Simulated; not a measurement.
# Quasiparticle gap of Si2MoN4 (MoSi2N4-type monolayer), part 2 of 2

How far does one-shot GW move the PBEsol gap of Si2MoN4 (MoSi2N4-type monolayer)?

PBEsol, then G0W0 on it, plane waves, PAW. Known limits of the many-body steps: not at the basis limit; coarse mesh for a sheet; no spin-orbit coupling.

So far. Step 2 (Bands along the symmetry lines): The gap is indirect, with the least direct gap 0.37 eV higher. Step 3 (The quasiparticle correction): The gap on the mesh goes from 1.73 eV to 2.65 eV, a correction of +0.93 eV. Between the two edge states, bare exchange in place of the xc potential would open the gap by 5.30 eV, and correlation takes back 4.37 eV.

**3. The quasiparticle correction (continued)**

Level of this step: G0W0 on PBEsol, plane waves, PAW.

How the two edges are built up, in eV (the quasiparticle level is the starting level plus Σx plus Σc less Vxc):

| run | edge | start | Σx | Σc | Vxc | Z | QP |
| --- | --- | --- | --- | --- | --- | --- | --- |
| G0W0 | valence top | -5.38 | -20.91 | 0.91 | -19.92 | 0.76 | -5.47 |
| G0W0 | conduction bottom | -3.66 | -17.24 | -3.46 | -21.54 | 0.75 | -2.82 |

**4. What spin-orbit coupling does to the gap**

Spin-orbit coupling can split or shift the edges; a non-collinear run measures by how much.

This step: DFT, PBEsol with spin-orbit coupling, plane waves, PAW.

input.yaml

```yaml
crystal:
  lattice:
    - [2.8898995582, 0.0, 0.0]
    - [-1.4449497791, 2.5027264318, 0.0]
    - [0.0, 0.0, 37.1]
  atoms:
    - { symbol: Mo, position: [0.0, 0.0, 0.5] }
    - { symbol: "N", position: [0.3333333333, 0.6666666667, 0.5332982287] }
    - { symbol: "N", position: [0.3333333333, 0.6666666667, 0.4667017713] }
    - { symbol: Si, position: [0.3333333333, 0.6666666667, 0.5802011075] }
    - { symbol: Si, position: [0.3333333333, 0.6666666667, 0.4197988925] }
    - { symbol: "N", position: [0.6666666667, 0.3333333333, 0.5939103712] }
    - { symbol: "N", position: [0.6666666667, 0.3333333333, 0.4060896288] }
  periodic: [true, true, false]
kpoints:
  mp_grid: { grid: [9, 9, 1] }
  band_path:
    path:
      - [0, 0, 0]
      - [0.5, 0, 0]
      - [0.3333333333333, 0.3333333333333, 0]
      - [0, 0, 0]
    npoints: 10
hamiltonian:
  xc: pbesol
scf:
  occupations: { method: fixed }
  n_extra_bands: 12
magnetization:
  noncollinear: true
  spin_orbit: true
output:
  eigenvalues: true
  write_density: true
  write_potential: true
  elf: true
  volumetric_format: npy
```

Run with:

```sh
$ dft run input.yaml --threads 3 --pin off --max-ram 92160MiB --backend cuda --events-out ev --progress --plain --runs-dir out --devices 1 --max-vram 13GiB
```

Numbers of over 12 decimals in the logs are rounded to 6 here.

What it wrote:

```text
[...]
GPUs: using 1 of 1 available (devices: 1).
[...]
non-collinear run that drives no moment, with spin-orbit: no starting moment large enough to seed its density (crystal.atoms[].spin), no starting occupations that ask for one, no magnetisation constraint and no magnetic field, so the semilocal B_xc is pinned to zero
[...]
GPU FFT provider: cuFFT
GPU libraries: cuBLAS 13.8.2, cuFFT 12.4.0, cuSOLVER 12.3.4
Crystal: 7 atoms, lattice volume = 268.330 Å³
Basis set: ecut = 420 eV, 5259 PW (Γ)
Bands: 54, of which v1, the nominal top of the filled ones, is band 42 counted from 1 (41 counted from 0)
Symmetry: 12 space group operations + 12 with time reversal
[...]
k-points: 12 of 81 (time reversal used)
Projection manifold: j_resolved (fully-relativistic pseudo-atomic orbitals)
[...]
GPU buffer pool allocated for 100000 grid points (all kernels)
[...]
SCF iter   1: F=—  HF=-7672.212792 eV  |F-HF|=—  |Δ(HF+E_count)|=         —  Δρ=1.03e-1  dr2=3.38e1  dr2_m=0.00e0 (ungated)  ethr=3.10e-3  |M|=0.00e0 ∫|m|=0.00e0 μB  |m|>n=0.0e0 m-floor=0.0e0 τ_xc=0.0e0  β_m=0.30  ⟨swp⟩=8.0  Hψ=4558  notcnv=0  defer=93
[...]
spin=Noncollinear: Resta preconditioning applied to the charge; magnetization (m_x, m_y, m_z) channels mix plain (no charge-response kernel on spin).
SCF iter   2: F=—  HF=-7663.844015 eV  |F-HF|=—  |Δ(HF+E_count)|=    8.37e0  Δρ=3.29e-2  dr2=2.84e0  dr2_m=0.00e0 (ungated)  ethr=3.10e-3  |M|=0.00e0 ∫|m|=0.00e0 μB  |m|>n=0.0e0 m-floor=0.0e0 τ_xc=0.0e0  β_m=0.33  ⟨swp⟩=6.3  Hψ=2333  notcnv=0  defer=93
[...]
SCF iter  11: F=-7663.047066 eV  HF=-7663.047066 eV  |F-HF|=2.04e-8  |Δ(HF+E_count)|=   7.04e-9  Δρ=2.16e-6  dr2=2.34e-8  dr2_m=0.00e0 (ungated)  ethr=2.38e-10  |M|=0.00e0 ∫|m|=0.00e0 μB  |m|>n=0.0e0 m-floor=0.0e0 τ_xc=0.0e0  ⟨swp⟩=25.4  Hψ=4627  notcnv=0
SCF 1 converged in 11 iterations: F = -7663.047066 eV  dr2 = 2.34e-8
[...]
SCF converged after 11 iterations
Magnetization: |M| = 0.0000 μB,  M = (+0.0000, +0.0000, +0.0000) μB
Absolute magnetization: 0.0000 μB (∫|m|)
  site 0: m = (+0.0000, +0.0000, +0.0000) μB, |m| = 0.0000 μB  (R = 0.86 Å)
  site 1: m = (+0.0000, +0.0000, +0.0000) μB, |m| = 0.0000 μB  (R = 0.72 Å)
  site 2: m = (+0.0000, +0.0000, +0.0000) μB, |m| = 0.0000 μB  (R = 0.72 Å)
  site 3: m = (+0.0000, +0.0000, +0.0000) μB, |m| = 0.0000 μB  (R = 0.72 Å)
  site 4: m = (+0.0000, +0.0000, +0.0000) μB, |m| = 0.0000 μB  (R = 0.72 Å)
  site 5: m = (+0.0000, +0.0000, +0.0000) μB, |m| = 0.0000 μB  (R = 0.72 Å)
  site 6: m = (+0.0000, +0.0000, +0.0000) μB, |m| = 0.0000 μB  (R = 0.72 Å)
Free energy (F): -7663.047066 eV
[...]
Internal energy: -7663.047066 eV  (E = F + TS)
E sigma→0 (E₀):  -7663.047066 eV
Fermi energy:    -5.384330 eV
[...]
--- Band table (eV; the first three rows and the last of 12) ---
  k-point 0: bands = [... 38 lower, -7.7598, -7.7598, -5.3843, -5.3843, -2.6070, -2.6070, -2.5163, -2.5163, ... 8 higher]
  k-point 1: bands = [... 38 lower, -7.5594, -7.5594, -5.6478, -5.6478, -2.7523, -2.7523, -2.5928, -2.5928, ... 8 higher]
  k-point 2: bands = [... 38 lower, -7.6880, -7.6880, -6.3892, -6.3892, -2.7004, -2.7004, -2.6142, -2.6142, ... 8 higher]
  k-point 11: bands = [... 38 lower, -7.6815, -7.6515, -5.8198, -5.6911, -3.6588, -3.6560, -1.3488, -1.1651, ... 8 higher]
```

It took 9.7 s on 1 × NVIDIA H100 80GB HBM3 (shared by 6 runs) with 3 threads of AMD EPYC 7R13 (Zen 3), shared host; peak memory 1.4 GiB.

Numbers from this step:

```
filled bands                    : 42
gap                             : 1.726 eV
valence top at                  : Γ
conduction bottom at            : K
least direct gap                : 2.032 eV
cell height                     : 37.1 Å
thickness between outer atoms   : 6.968 Å
ionisation potential (top face) : 5.384 eV
electron affinity (top face)    : 3.659 eV
```

The gap is that of PBEsol.

With spin-orbit coupling the PBEsol gap goes from 1.728 eV to 1.726 eV, a change of −0.003 eV, read at the same corners and edge points and on the mesh. Added to the G0W0 gap, 2.654 eV, it gives 2.652 eV.

**5. Results**

| Property | Result |
| --- | --- |
| PBEsol gap | 1.73 eV, indirect |
| G0W0 gap on the mesh | 2.65 eV, from k = Γ to k = (0.333, 0.333, 0.000) |
| with the spin-orbit change | 2.65 eV |
| GW settings | 9×9×1 mesh, 702 empty bands, screening to 110 eV |
| known limits | not at the basis limit; coarse mesh for a sheet |

What this shows: G0W0 changes the gap by +0.93 eV, from 1.73 eV to 2.65 eV on the mesh: the valence edge shifts by −0.09 eV and the conduction edge by +0.84 eV on the run's own scale; in a sheet such absolute shifts are far from their band limit. Z is 0.76 and 0.75 at the edges, as usual for well-defined quasiparticles. The GW step took 2.6 min, about 14 times the 11 s of the PBEsol step. The run is at finite bands, cutoff and mesh; with a second rung (723 bands and 110 eV gave 2.65 eV, 1312 bands and 165 eV 2.67 eV), a line in one over the bands estimates the limit at 2.70 eV on this mesh. The mesh in the plane is coarse for a sheet; gap and any exciton binding can still move on denser ones.

[Paths, hosts, dates, memory and timing lines, banners, echoed tables and standing remarks are left out of the program output.]

[Logs are printed without paths, hosts, clocks, repeated set-up lines and the standing remarks that a program may print on its own settings, such as how far it seeks lower states.]

[Runs of the session that timed out or met a known fault of the program may be left out.]

[Cells called generated may have been cut or substituted from an entry of the Crystallography Open Database or the Materials Project.]

[Hosts, paths, dates, database ids (printed as entryN), source tags and the programs' standing remarks are cut or masked in the printed files.]
